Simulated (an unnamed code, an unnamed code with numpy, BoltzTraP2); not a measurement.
## BeZnSe2 (invented, CuAu-ordered zincblende type): Seebeck coefficient, 600 K against p-type doping, fitted and tested on a withheld row

System: BeZnSe2 (invented, CuAu-ordered zincblende type), 1 Be, 1 Zn and 2 Se in the cell, space group P-4m2. Cell as run: a = 3.752, b = 3.752, c = 5.372 Å, angles 90.0, 90.0, 90.0°, 4 atoms. From the study “Carriers in BeZnSe2 (invented, CuAu-ordered zincblende type)”.

Method: DFT LDA, scalar-relativistic, plane waves, PAW (unnamed code). Settings shared by all rows: cutoff 420 eV. The order of the valleys is fragile: by their volume potentials in LDA the M valley drops below the Γ valley at a volume change of about -0.5 %. Semilocal functionals usually give gaps that are too small, and light masses that are too light along with them. Spin–orbit coupling is left out, which can shift and split bands of the heavier elements. The structure was built on a prototype and is not known to exist; its stability against other structures was not tested.

Boltzmann transport in rigid bands with a constant relaxation time, without phonon drag. Mean of the diagonal.

Results; the value marked ? is withheld:

```tsv
p-type doping (cm⁻³)	Seebeck coefficient, 600 K (μV/K)
1.000e17	806.0
1.000e18	607.7
3.000e18	513.3
1.000e19	?
3.000e19	318.2
1.000e20	223.0
3.000e20	150.8
1.000e21	98.0
```

**Question.** Choose a law, fit it, and give the withheld Seebeck coefficient, 600 K (p-type doping = 1.000e19 cm⁻³).

**Law.** For a non-degenerate semiconductor the Seebeck coefficient moves by (k/e) ln 10 = 198 μV/K for each decade of carriers, a straight line in log10 n. Only rows with |S| over 200 μV/K (a picked bound, near the onset of degeneracy) and past any maximum of |S| are used. In symbols, S = c0 + c1 log10 n, with Seebeck coefficient, 600 K in μV/K.

**Fit.** Least squares on 5 rows: the means are 18.5908 for log10 n and 493.64 for the value; the sums about the means are Sxx = 5.66383 and Sxy = -1103.39. So c1 = Sxy/Sxx = -194.813 and c0 = 493.64 − c1 × 18.5908 = 4115.36.

```tsv
p-type doping (cm⁻³)	log10 n	computed	fit	computed − fit
1.000e17	17	806.0	803.54	2.46
1.000e18	18	607.7	608.73	-1.03
3.000e18	18.477	513.3	515.80	-2.50
3.000e19	19.477	318.2	320.99	-2.79
1.000e20	20	223.0	219.10	3.90
```

The slope is -195 μV/K a decade, 98 % of the non-degenerate 198.

**Prediction.** At p-type doping = 1.000e19 cm⁻³, log10 n = 19, so the law predicts 413.91 μV/K. The computed value is 410.4 μV/K, 3.51 below the prediction (0.8 % of it). The row lies between fitted rows, so this is an interpolation. The miss is 1.3 times the rms residual of the fit, 2.70.

Measured cost of this study's runs, whether or not they are used above (unnamed code, LDA, BeZnSe2, 4 atoms, cutoff 420 eV), all on 2 threads of AMD EPYC 9R45 (Zen 5), shared host:

| run | k-mesh | dense mesh | runs | wall time |
| --- | --- | --- | --- | --- |
| SCF | 6×6×4 | – | 1 | 0.93 s |
| cell relaxation | 6×6×4 | – | 1 | 4.7 s |
| cell relaxation | 8×8×6 | – | 2 | 4.4 to 5.9 s each |
| SCF, dense-mesh levels and bands, from a saved state | 8×8×6 | 16×16×12 | 1 | 9.2 s |
| SCF and states at listed k-points, from a saved state | 8×8×6 | – | 1 | 6.5 s |

[Launcher and loader lines and one remark on files are left out of these logs.]

[Logs are printed without paths, hosts, clocks, repeated set-up lines and the standing remarks that a program may print on its own settings, such as how far it seeks lower states.]

[Hosts, paths, dates, database ids (printed as entryN), source tags and the programs' standing remarks are cut or masked in the printed files.]
